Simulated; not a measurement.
# CaNiPd in the AlB2 type: electron–phonon coupling and resistivity

How good a conductor is CaNiPd in the AlB2 type when only phonons scatter, and how much computing does the answer need?

Program: an electronic-structure code. Level of theory: DFT PBEsol, scalar-relativistic, plane waves, PAW; PAW set soft_1. Results are calculated unless marked as measured.

The structure was built from a prototype and need not be the compound's stable phase.

## (1) Starting point

The structure is hexagonal, space group P-6m2 (No. 187). The conventional cell has a = 4.235 Å, b = 4.235 Å, c = 4.446 Å, α = 90.00°, β = 90.00°, γ = 120.00°. Nearest to Ca lie 6 Ni at 3.30 Å and 6 Pd at 3.30 Å. Nearest to Pd lie 3 Ni at 2.44 Å and 6 Ca at 3.30 Å. Ni has 3 Pd at 2.44 Å and 6 Ca at 3.30 Å nearest. Farther neighbours are not listed.

## (2) Rough relaxation

The start is far from rest, so a relaxation with loose thresholds does the first part.

The input, input.yaml:

```yaml
crystal:
  lattice:
    - [4.23472, 0.0, 0.0]
    - [-2.11736, 3.66737, 0.0]
    - [0.0, 0.0, 4.44646]
  atoms:
    - { symbol: Ca, position: [0.0, 0.0, 0.0] }
    - { symbol: Pd, position: [0.33333333, 0.66666667, 0.5] }
    - { symbol: Ni, position: [0.66666667, 0.33333333, 0.5] }
kpoints:
  mp_grid: { grid: [6, 6, 4] }
hamiltonian:
  xc: pbesol
  pseudopotentials: { kind: paw, paw: { folder: soft_1 }, xc_functional: pbe }
scf:
  occupations: { method: gaussian, width: 0.1 }
output:
  forces: true
  stress: true
  eigenvalues: true
relax:
  adjacent_minimum: "off"
  f_tol: 0.05
  max_steps: 80
  cell: { stress_tol: 0.5 }
```

Run with:

```bash
$ dft run input.yaml --threads 4 --pin off --max-ram 12288MiB --backend cpu --events-out ev --progress --plain --runs-dir out
```

Numbers of over 12 decimals in the logs are rounded to 6 here.

What it wrote:

```text
The last accepted step is kept in <dir> (removed where the run ends without a failure and the disk answers)
Engine: dft, x86_64-unknown-linux-gnu
Pseudopotentials: kind: paw
Pseudopotential: Ca, paw, valence charge 10, recommended cutoff 420 eV (normal), soft_1/Ca.paw
Pseudopotential: Pd, paw, valence charge 18, recommended cutoff 420 eV (normal), soft_1/Pd.paw
Pseudopotential: Ni, paw, valence charge 18, recommended cutoff 420 eV (normal), soft_1/Ni.paw
Functional definition: PBEsol
  exchange = pbesol_x
  correlation = pbesol_c
Crystal: 3 atoms, lattice volume = 69.055 Å³
Basis set: ecut = 420 eV, 1353 PW (Γ), exchange–correlation on 60×60×60 points (8 copies of the dense FFT grid, shifted against one another)
Bands: 28, of which v1, the nominal top of the filled ones, is band 23 counted from 1 (22 counted from 0)
Symmetry: 12 space group operations
Space group: P-6m2 (ITA 187), of the structure as read, at distance tolerance 4.1e-5 Å
k-points: 21 of 144 (time reversal used)
Non-local potential: Ca, projectors of the file, l = 0: 3, l = 1: 2, l = 2: 2
Non-local potential: Pd, projectors of the file, l = 0: 2, l = 1: 2, l = 2: 2, l = 3: 1
Non-local potential: Ni, projectors of the file, l = 0: 3, l = 1: 2, l = 2: 3, l = 3: 1
PAW form: soft (Blöchl's): semilocal exchange-correlation on the pseudo side does not see the compensation charge
PAW frozen core: Ca, regenerated for the run's functional, and the local potential with it (the file was generated under x = pbe(κ = 0.804, μ = 0.219515), c = pbe(β = 0.066725))
PAW frozen core: Pd, regenerated for the run's functional, and the local potential with it (the file was generated under x = pbe(κ = 0.804, μ = 0.219515), c = pbe(β = 0.066725))
PAW frozen core: Ni, regenerated for the run's functional, and the local potential with it (the file was generated under x = pbe(κ = 0.804, μ = 0.219515), c = pbe(β = 0.066725))
PAW one-centre angular grid: Ca, 110 points (default); XC on 64 Gauss nodes
PAW one-centre angular grid: Pd, 590 points (default); XC on 64 Gauss nodes
PAW one-centre angular grid: Ni, 590 points (default); XC on 64 Gauss nodes
Initial density: superposition of atomic densities (chi_scale 0.1, normalization cell, long waves kept (reshape's long-wave potential 0.00 eV rms))
Initial wavefunctions: pseudopotential atomic-orbital guess
Functional: x = pbesol(κ = 0.804, μ = 0.123457), c = pbesol(β = 0.046)
SCF iter   1: F=—  HF=-14526.647745 eV  |F-HF|=—  |Δ(HF+E_count)|=         —  Δρ=4.85e-1  dr2=3.06e2  ethr=3.10e-3  ⟨swp⟩=7.3  Hψ=2870  notcnv=0
preconditioner: auto → Kerker (q_TF=auto, 2.550 Å⁻¹)  [metal: Δε(μ)=0.035 eV  Ē_g=4.325 eV  σ=0.100 eV  W_gap=0.20  n_scr=20 (ndim 8)  ℏωp=21.0 eV  f_vac=0.000  D(μ)=5.03/eV (n_scr^D=58)]
SCF iter   2: F=—  HF=-14508.251164 eV  |F-HF|=—  |Δ(HF+E_count)|=    1.84e1  Δρ=1.38e-1  dr2=1.25e1  ethr=3.10e-3  ⟨swp⟩=4.0  Hψ=1631  notcnv=0  defer=1
SCF iter   3: F=—  HF=-14506.054093 eV  |F-HF|=—  |Δ(HF+E_count)|=    2.20e0  Δρ=4.54e-2  dr2=1.85e0  ethr=3.10e-3  ⟨swp⟩=2.8  Hψ=1374  notcnv=0  defer=12
SCF iter   4: F=—  HF=-14505.767299 eV  |F-HF|=—  |Δ(HF+E_count)|=   2.87e-1  Δρ=1.58e-2  dr2=2.56e-1  ethr=3.10e-3  ⟨swp⟩=2.8  Hψ=1058  notcnv=0  defer=13
SCF iter   5: F=—  HF=-14505.726915 eV  |F-HF|=—  |Δ(HF+E_count)|=   4.04e-2  Δρ=4.68e-3  dr2=2.57e-2  ethr=5.57e-4  ⟨swp⟩=2.1  Hψ=852  notcnv=0  defer=13
SCF iter   6: F=—  HF=-14505.726706 eV  |F-HF|=—  |Δ(HF+E_count)|=   2.08e-4  Δρ=1.86e-3  dr2=4.39e-3  ethr=5.59e-5  ⟨swp⟩=2.0  Hψ=669  notcnv=0  defer=13
SCF iter   7: F=—  HF=-14505.726429 eV  |F-HF|=—  |Δ(HF+E_count)|=   2.77e-4  Δρ=1.76e-3  dr2=3.12e-3  ethr=9.54e-6  ⟨swp⟩=1.0  Hψ=576  notcnv=0  defer=13
SCF iter   8: F=—  HF=-14505.726016 eV  |F-HF|=—  |Δ(HF+E_count)|=   4.13e-4  Δρ=6.07e-4  dr2=5.47e-4  ethr=6.77e-6  ⟨swp⟩=1.1  Hψ=585  notcnv=0  defer=13
SCF iter   9: F=—  HF=-14505.725928 eV  |F-HF|=—  |Δ(HF+E_count)|=   8.88e-5  Δρ=2.28e-4  dr2=7.78e-5  ethr=1.19e-6  ⟨swp⟩=1.6  Hψ=628  notcnv=0  defer=13
SCF iter  10: F=—  HF=-14505.725833 eV  |F-HF|=—  |Δ(HF+E_count)|=   9.43e-5  Δρ=5.77e-5  dr2=2.64e-6  ethr=1.69e-7  ⟨swp⟩=2.0  Hψ=827  notcnv=0  defer=13
SCF iter  11: F=—  HF=-14505.725833 eV  |F-HF|=—  |Δ(HF+E_count)|=   3.09e-7  Δρ=2.77e-5  dr2=6.83e-7  ethr=5.73e-9  ⟨swp⟩=2.0  Hψ=1011  notcnv=0  defer=13
SCF iter  12: F=-14505.725833 eV  HF=-14505.725833 eV  |F-HF|=3.83e-8  |Δ(HF+E_count)|=   5.72e-8  Δρ=8.23e-6  dr2=5.88e-8  ethr=2.17e-10  ⟨swp⟩=6.5  Hψ=2646  notcnv=0
the search or the solves at the SCF's close seem to have found levels that the self-consistency loop had missed (the run counts 1). By its estimate they hold under 1e-12 electrons; where the run keeps them, the occupations were computed again with them
SCF 1 converged in 12 iterations: F = -14505.725833 eV  dr2 = 5.88e-8
  greatest PAW one-centre occupation: 1.001 electrons in one spin orbital (limit 2), on the Ni atom at site 2 (counted from 0), in its partial waves of l = 1
relax step   1: F+E_penalty+E_count = -14505.72583306 eV  Δ(F+E_penalty+E_count) = +0.000e0 eV  max|allowed force component| = 1.284e-16 eV/Å  Δτ_max = 0.0000 Å  P = -9.409 GPa  Ω = 69.055 Å³  (12 SCF iters, dr2 threshold 1.00e-7 eV, accepted)
Crystal: 3 atoms, lattice volume = 62.223 Å³
Basis set: ecut = 420 eV, 1191 PW (Γ), exchange–correlation on 60×60×60 points (8 copies of the dense FFT grid, shifted against one another)
Initial density: handed on by an earlier stage of this run
Initial wavefunctions: those handed on with the density
iter 1 solved again at ethr=1.83e-3 eV; its pass at ethr=3.10e-3 eV (dr2=8.42e-1 eV) is discarded
SCF iter   1: F=—  HF=-14506.176416 eV  |F-HF|=—  |Δ(HF+E_count)|=         —  Δρ=2.71e-2  dr2=8.45e-1  ethr=1.83e-3  ⟨swp⟩=1.0  Hψ=3283  notcnv=0
preconditioner: auto → Resta (q_TF=auto, 2.594 Å⁻¹)  ε∞=8.9  [insulator: Δε(μ)=0.115 eV  Ē_g=8.883 eV  σ=0.100 eV  W_gap=0.58  n_scr=20 (ndim 8)  ℏωp=24.9 eV  f_vac=0.000  D(μ)=1.58/eV (n_scr^D=8)  ε∞_Penn≈8.9]
SCF iter   2: F=—  HF=-14506.071359 eV  |F-HF|=—  |Δ(HF+E_count)|=   1.05e-1  Δρ=1.08e-2  dr2=1.56e-1  ethr=1.83e-3  ⟨swp⟩=2.0  Hψ=706  notcnv=0
preconditioner: auto → Kerker (q_TF=auto, 2.594 Å⁻¹)  [metal: Δε(μ)=0.074 eV  Ē_g=8.957 eV  σ=0.100 eV  W_gap=0.40  n_scr=20 (ndim 8)  ℏωp=24.9 eV  f_vac=0.000  D(μ)=1.70/eV (n_scr^D=8)]
SCF iter   3: F=—  HF=-14506.045652 eV  |F-HF|=—  |Δ(HF+E_count)|=   2.57e-2  Δρ=2.67e-3  dr2=1.01e-2  ethr=3.40e-4  ⟨swp⟩=1.5  Hψ=778  notcnv=0  defer=1
[...]
Crystal: 3 atoms, lattice volume = 57.354 Å³
Basis set: ecut = 420 eV, 1117 PW (Γ), exchange–correlation on 60×60×60 points (8 copies of the dense FFT grid, shifted against one another)
iter 1 solved again at ethr=9.32e-4 eV; its pass at ethr=3.10e-3 eV (dr2=4.29e-1 eV) is discarded
SCF iter   1: F=—  HF=-14506.206556 eV  |F-HF|=—  |Δ(HF+E_count)|=         —  Δρ=2.02e-2  dr2=4.31e-1  ethr=9.32e-4  ⟨swp⟩=1.0  Hψ=3596  notcnv=0
preconditioner: auto → Kerker (q_TF=auto, 2.630 Å⁻¹)  [metal: Δε(μ)=0.030 eV  Ē_g=9.132 eV  σ=0.100 eV  W_gap=0.17  n_scr=20 (ndim 8)  ℏωp=25.9 eV  f_vac=0.000  D(μ)=1.79/eV (n_scr^D=20)]
SCF iter   2: F=—  HF=-14506.151416 eV  |F-HF|=—  |Δ(HF+E_count)|=   5.51e-2  Δρ=8.88e-3  dr2=1.01e-1  ethr=9.32e-4  ⟨swp⟩=2.0  Hψ=700  notcnv=0
SCF iter   3: F=—  HF=-14506.133436 eV  |F-HF|=—  |Δ(HF+E_count)|=   1.80e-2  Δρ=2.45e-3  dr2=6.65e-3  ethr=2.20e-4  ⟨swp⟩=2.0  Hψ=873  notcnv=0
SCF iter   4: F=—  HF=-14506.131700 eV  |F-HF|=—  |Δ(HF+E_count)|=   1.74e-3  Δρ=1.86e-3  dr2=1.94e-3  ethr=1.45e-5  ⟨swp⟩=2.5  Hψ=1180  notcnv=0  defer=1
SCF iter   5: F=—  HF=-14506.131501 eV  |F-HF|=—  |Δ(HF+E_count)|=   1.98e-4  Δρ=3.37e-4  dr2=1.36e-4  ethr=4.22e-6  ⟨swp⟩=1.3  Hψ=630  notcnv=0  defer=1
SCF iter   6: F=—  HF=-14506.131463 eV  |F-HF|=—  |Δ(HF+E_count)|=   3.80e-5  Δρ=1.07e-4  dr2=8.79e-6  ethr=2.96e-7  ⟨swp⟩=2.0  Hψ=839  notcnv=0  defer=1
SCF iter   7: F=—  HF=-14506.131462 eV  |F-HF|=—  |Δ(HF+E_count)|=   1.62e-6  Δρ=5.43e-5  dr2=1.34e-6  ethr=1.91e-8  ⟨swp⟩=2.0  Hψ=950  notcnv=0  defer=1
SCF iter   8: F=-14506.131462 eV  HF=-14506.131462 eV  |F-HF|=5.16e-8  |Δ(HF+E_count)|=   2.30e-7  Δρ=1.84e-5  dr2=2.27e-7  ethr=6.52e-10  ⟨swp⟩=8.7  Hψ=3011  notcnv=0
SCF 3 converged in 8 iterations: F = -14506.131462 eV  dr2 = 2.27e-7
relax step   3: F+E_penalty+E_count = -14506.13146183 eV  Δ(F+E_penalty+E_count) = -8.845e-2 eV  max|allowed force component| = 1.047e-16 eV/Å  Δτ_max = 0.0000 Å  P = +0.397 GPa  Ω = 57.354 Å³  energy of the carried Pulay correction = +1.610e-3 eV  (8 SCF iters, dr2 threshold 3.00e-7 eV, accepted)
[...]
relax step   4: F+E_penalty+E_count = -14506.13880137 eV  Δ(F+E_penalty+E_count) = -7.340e-3 eV  max|allowed force component| = 3.065e-17 eV/Å  Δτ_max = 0.0000 Å  P = +0.165 GPa  Ω = 56.955 Å³  energy of the carried Pulay correction = +1.641e-3 eV  (6 SCF iters, dr2 threshold 3.00e-7 eV, accepted)
Basis set: ecut = 420 eV, 1117 PW (Γ), exchange–correlation on 60×60×54 points (8 copies of the dense FFT grid, shifted against one another)
Initial wavefunctions: pseudopotential atomic-orbital guess (no wavefunctions were taken with the density)
iter 1 solved again at ethr=1.27e-5 eV; its pass at ethr=3.10e-3 eV (dr2=5.83e-3 eV) is discarded
SCF iter   1: F=—  HF=-14506.136609 eV  |F-HF|=—  |Δ(HF+E_count)|=         —  Δρ=2.82e-4  dr2=1.15e-5  ethr=1.27e-5  ⟨swp⟩=1.8  Hψ=3526  notcnv=0
eigensolver tolerance schedule: the retry pair's looser diagonalisation over-reported the residual by 503.71 of it (diagonalisation noise at an unbounded share of the residual, at the tolerance the schedule requests for it); recorded, not acted on — ethr = c·dr2/N_el stays at c = 1.0e-1
preconditioner: auto → Resta (q_TF=auto, 2.633 Å⁻¹)  ε∞=8.9  [insulator: Δε(μ)=0.153 eV  Ē_g=9.243 eV  σ=0.100 eV  W_gap=0.68  n_scr=20 (ndim 8)  ℏωp=26.0 eV  f_vac=0.000  D(μ)=1.63/eV (n_scr^D=8)  ε∞_Penn≈8.9]
SCF iter   2: F=—  HF=-14506.136630 eV  |F-HF|=—  |Δ(HF+E_count)|=   2.13e-5  Δρ=2.32e-4  dr2=1.41e-5  ethr=2.51e-8  ⟨swp⟩=2.0  Hψ=1073  notcnv=0
SCF iter   3: F=—  HF=-14506.136632 eV  |F-HF|=—  |Δ(HF+E_count)|=   1.52e-6  Δρ=6.11e-5  dr2=1.23e-6  ethr=2.51e-8  ⟨swp⟩=2.2  Hψ=834  notcnv=0
SCF iter   4: F=—  HF=-14506.136624 eV  |F-HF|=—  |Δ(HF+E_count)|=   7.98e-6  Δρ=1.32e-5  dr2=6.61e-8  ethr=2.68e-9  ⟨swp⟩=2.0  Hψ=713  notcnv=0
SCF iter   5: F=—  HF=-14506.136624 eV  |F-HF|=—  |Δ(HF+E_count)|=   3.30e-8  Δρ=4.88e-6  dr2=1.36e-8  ethr=1.44e-10  ⟨swp⟩=2.0  Hψ=1072  notcnv=0
SCF iter   6: F=-14506.136624 eV  HF=-14506.136624 eV  |F-HF|=2.40e-10  |Δ(HF+E_count)|=  6.66e-10  Δρ=6.71e-7  dr2=2.54e-10  ethr=6.52e-12  ⟨swp⟩=4.0  Hψ=1941  notcnv=0
SCF 5 converged in 6 iterations: F = -14506.136624 eV  dr2 = 2.54e-10
relax step   5: F+E_penalty+E_count = -14506.13662365 eV  Δ(F+E_penalty+E_count) = +2.178e-3 eV  max|allowed force component| = 2.433e-17 eV/Å  Δτ_max = 0.0000 Å  P = +0.174 GPa  Ω = 56.955 Å³  stress off target by 3.15e-1 GPa  SCF on the basis re-selected at this cell (its energy is not comparable with the rows above)  (6 SCF iters)
basis re-selected at this cell: Δ(F+E_penalty+E_count) = +2.178e-3 eV, ΔP = +0.008 GPa vs the last step (what re-selecting the basis moved, of the pressure what is left beyond the Pulay correction that the steps carried, after the strain that the cell walked since its last selection, with what the two solves' SCF thresholds leave and, on support functions, any second-order correction that the steps lacked; it is no measure of the basis error at this ecutwfc). The dense FFT grid was sized anew with the basis: this SCF ran on 30×30×27 points, the steps before it on 30×30×30, so part of this shift can come from that change (see relax.cell in the input reference). [rest of the remark cut]
SCF converged after 6 iterations
Free energy (F): -14506.136624 eV
Harris-Foulkes:  -14506.136624 eV  (|F-HF|=2.40e-10)
Internal energy: -14506.128494 eV  (E = F + TS)
E sigma→0 (E₀):  -14506.132559 eV
Entropy (-TS):   -0.008130 eV (-2.710 meV/atom)
Fermi energy:    11.529606 eV
--- Per-component energies (eV) ---
  E_band       = -764.506099
  E_kinetic    = 1047.291668
  E_local      = -7257.137037  (includes V_loc(G=0)·N_el)
  E_nonlocal   = 350.460716
  E_hartree    = 3339.312089
  E_xc         = -376.270531
  E_vxc        = -477.854703  (∫ρ·V_xc dr)
  E_paw        = -6215.795983  (= ΣΔE_a)
  E_vpaw       = -1105.890588  (= ΣTr[D̂ρ^β])
  E_aug_tail   = 0.001104  (compensation charges beyond the density's cutoff)
  E_ewald      = -5394.609129
  E_core_change = 0.618609  (= ΣΔE_core)
  E_smearing   = -0.008130  (= −TS)
  E_closure    = 0.000000  (closes the sum)
  Σ components = -14506.136624   (vs F -14506.136624, Δ=0.00e0)
--- Forces (eV/Å), atoms counted from 1 ---
  atom   1  Ca     0.00000000     0.00000000     0.00000000
  atom   2  Pd     0.00000000     0.00000000     0.00000000
  atom   3  Ni     0.00000000    -0.00000000    -0.00000000
  max |Σ_I F_I| component: 7.45e-17 eV/Å
--- Stress (GPa, compression-positive) ---
        0.314935      -0.000000      -0.000000
       -0.000000       0.314935      -0.000000
       -0.000000      -0.000000      -0.109055
  P = ⅓ Tr σ = 0.1736 GPa (1.736 kbar)
--- Band table (eV; the first three rows and the last of 21) ---
  k-point 0: bands = [... 19 lower, 10.1233, 10.9748, 11.0144, 11.0144, 14.7157, 14.7157, 14.9803, 15.8617, ... 1 higher]
  k-point 1: bands = [... 19 lower, 10.0838, 11.0527, 11.0527, 11.1446, 12.8255, 15.4124, 15.4124, 16.4759, ... 1 higher]
  k-point 2: bands = [... 19 lower, 10.0566, 10.1948, 11.0881, 11.0881, 11.3733, 16.3954, 16.3954, 16.5680, ... 1 higher]
  k-point 20: bands = [... 19 lower, 11.1385, 11.2884, 11.2951, 11.4508, 11.9949, 13.0837, 13.5548, 13.5555, ... 1 higher]
--- Relaxed structure (4 steps of the walk, 4 accepted, 1 SCFs on fresh bases) ---
  F+E_penalty+E_count = -14506.13662365 eV   max|allowed force component| = 2.433e-17 eV/Å   (the final SCF, on the basis selected at the relaxed cell)
  cell:  # Å, volume = 56.9551 Å³
    - [4.089649, -8.052913315644928e-18, 1.1747819891291147e-17]
    - [-2.044824, 3.541740, -5.873909945645571e-18]
    - [1.2335230555947123e-17, 0, 3.932147]
  atoms:
    - { symbol: Ca, position: [0, 0, 0] }
    - { symbol: Pd, position: [0.333333, 0.666667, 0.5] }
    - { symbol: Ni, position: [0.666667, 0.333333, 0.5] }
```

It took 6.8 s on 4 threads of Intel Xeon Platinum 8488C (Sapphire Rapids), shared host; peak memory 0.49 GiB.

This run has no spin polarisation, although Ni can carry a moment.

The steps of the relaxation:

```csv
step,energy less that of the first step (eV),largest force component (eV/Å),pressure (GPa),volume (Å³)
1,0.0000,0.0000,-9.41,69.05
2,-0.3172,0.0000,-4.67,62.22
3,-0.4056,0.0000,0.40,57.35
4,-0.4130,0.0000,0.17,56.96
5*,-0.4108,0.0000,0.17,56.96
```

Relaxation steps marked * repeat the geometry before them on a plane-wave basis chosen anew for their cell, so energy and pressure can jump there.

The run keeps the 12 symmetry operations that it works with, so distortions that break them were not tested.

```
conventional cell, symmetrised  before  after   change
                         a (Å)   4.235  4.090   -3.4 %
                         b (Å)   4.235  4.090   -3.4 %
                         c (Å)   4.446  3.932  -11.6 %
              volume (Å³/atom)   23.02  18.99  -17.5 %
```

Final coordinates:

```
Ca Pd Ni
1.0
     4.08965    0.00000    0.00000
    -2.04482    3.54174    0.00000
     0.00000    0.00000    3.93215
Ca Pd Ni
1 1 1
Direct
  0.00000 0.00000 0.00000
  0.33333 0.66667 0.50000
  0.66667 0.33333 0.50000
```

Numbers from this step:

* pressure: 0.1736 GPa
* volume per atom: 18.99 Å³/atom
* metallic on mesh: yes
* gap on the k-mesh: 0 eV

The largest force is now zero by symmetry and the largest stress component 0.31 GPa.

## (3) Relaxation

Lattice constant and positions set the bands and the force constants, so the cell is relaxed first.

input.yaml, the sections that differ from step 2:

```yaml
crystal:
  lattice:
    - [4.0896486671, 0.0, 0.0]
    - [-2.0448243335, 3.5417396383, 0.0]
    - [0.0, 0.0, 3.9321467752]
  atoms:
    - { symbol: Ca, position: [0.0, 0.0, 0.0] }
    - { symbol: Pd, position: [0.3333333333, 0.6666666667, 0.5] }
    - { symbol: Ni, position: [0.6666666667, 0.3333333333, 0.5] }
kpoints:
  mp_grid: { grid: [9, 9, 8] }
relax:
  adjacent_minimum: "off"
  f_tol: 0.005
  max_steps: 80
  cell: { stress_tol: 0.05 }
# hamiltonian, scf, output: as in step 2
```

What it wrote:

```text
[the first part of the log is left out]
  E_paw        = -6215.777449  (= ΣΔE_a)
  E_vpaw       = -1105.858143  (= ΣTr[D̂ρ^β])
  E_aug_tail   = 0.001036  (compensation charges beyond the density's cutoff)
  E_ewald      = -5403.366271
  E_core_change = 0.618609  (= ΣΔE_core)
  E_smearing   = -0.005931  (= −TS)
  E_closure    = -0.000000  (closes the sum)
  Σ components = -14506.137717   (vs F -14506.137717, Δ=0.00e0)
[...]
--- Stress (GPa, compression-positive) ---
        0.018452      -0.000000       0.000000
       -0.000000       0.018452      -0.000000
        0.000000      -0.000000       0.021942
  P = ⅓ Tr σ = 0.0196 GPa (0.196 kbar)
--- Band table (eV; the first three rows and the last of 60) ---
[...]
--- Relaxed structure (3 steps of the walk, 3 accepted, 1 SCFs on fresh bases) ---
[...]
cell:  # Å, volume = 56.9219 Å³
    - [4.099704, -2.893839876621244e-11, -2.286129100812401e-19]
    - [-2.049852, 3.550448, 1.1430645503922233e-19]
    - [-2.1980849464451154e-19, 0, 3.910599]
  atoms:
    - { symbol: Ca, position: [0, 0, 0] }
    - { symbol: Pd, position: [0.333333, 0.666667, 0.5] }
    - { symbol: Ni, position: [0.666667, 0.333333, 0.5] }
```

Run time: 10 s. Hardware: 4 threads; peak memory 0.53 GiB; 39 s of CPU time.

Step by step:

| step | energy less that of the first step (eV) | largest force component (eV/Å) | pressure (GPa) | volume (Å³) |
| --- | --- | --- | --- | --- |
| 1 | 0.0000 | 0.0000 | 0.22 | 56.96 |
| 2 | -0.0004 | 0.0000 | 0.07 | 56.98 |
| 3 | -0.0005 | 0.0000 | 0.02 | 56.92 |
| 4 | -0.0005 | 0.0000 | 0.02 | 56.92 |

The log counts 1 steps on a newly chosen plane-wave basis, not all of them marked here; energy and pressure can jump at such steps.

```
conventional cell, symmetrised  before  after  change
                         a (Å)   4.090  4.100  +0.2 %
                         b (Å)   4.090  4.100  +0.2 %
                         c (Å)   3.932  3.911  -0.5 %
              volume (Å³/atom)   18.99  18.97  -0.1 %
```

The relaxed structure:

```cif
data_structure
_symmetry_space_group_name_H-M 'P 1'
_symmetry_Int_Tables_number 1
_cell_length_a 4.0997
_cell_length_b 4.0997
_cell_length_c 3.9106
_cell_angle_alpha 90.000
_cell_angle_beta 90.000
_cell_angle_gamma 120.000
_cell_volume 56.92
loop_
_atom_site_label
_atom_site_type_symbol
_atom_site_fract_x
_atom_site_fract_y
_atom_site_fract_z
_atom_site_occupancy
Ca1 Ca 0.00000 0.00000 0.00000 1
Pd2 Pd 0.33333 0.66667 0.50000 1
Ni3 Ni 0.66667 0.33333 0.50000 1
```

This step gave:

| Property | Result |
| --- | --- |
| pressure | 0.01962 GPa |
| volume per atom | 18.97 Å³/atom |

The largest force is now zero by symmetry and the largest stress component 0.022 GPa.

(Part 1 of 4 ends here.)

[Logs are printed without paths, hosts, clocks, repeated set-up lines and the standing remarks that a program may print on its own settings, such as how far it seeks lower states.]

[Hosts, paths, dates, database ids (printed as entryN), source tags and the programs' standing remarks are cut or masked in the printed files.]
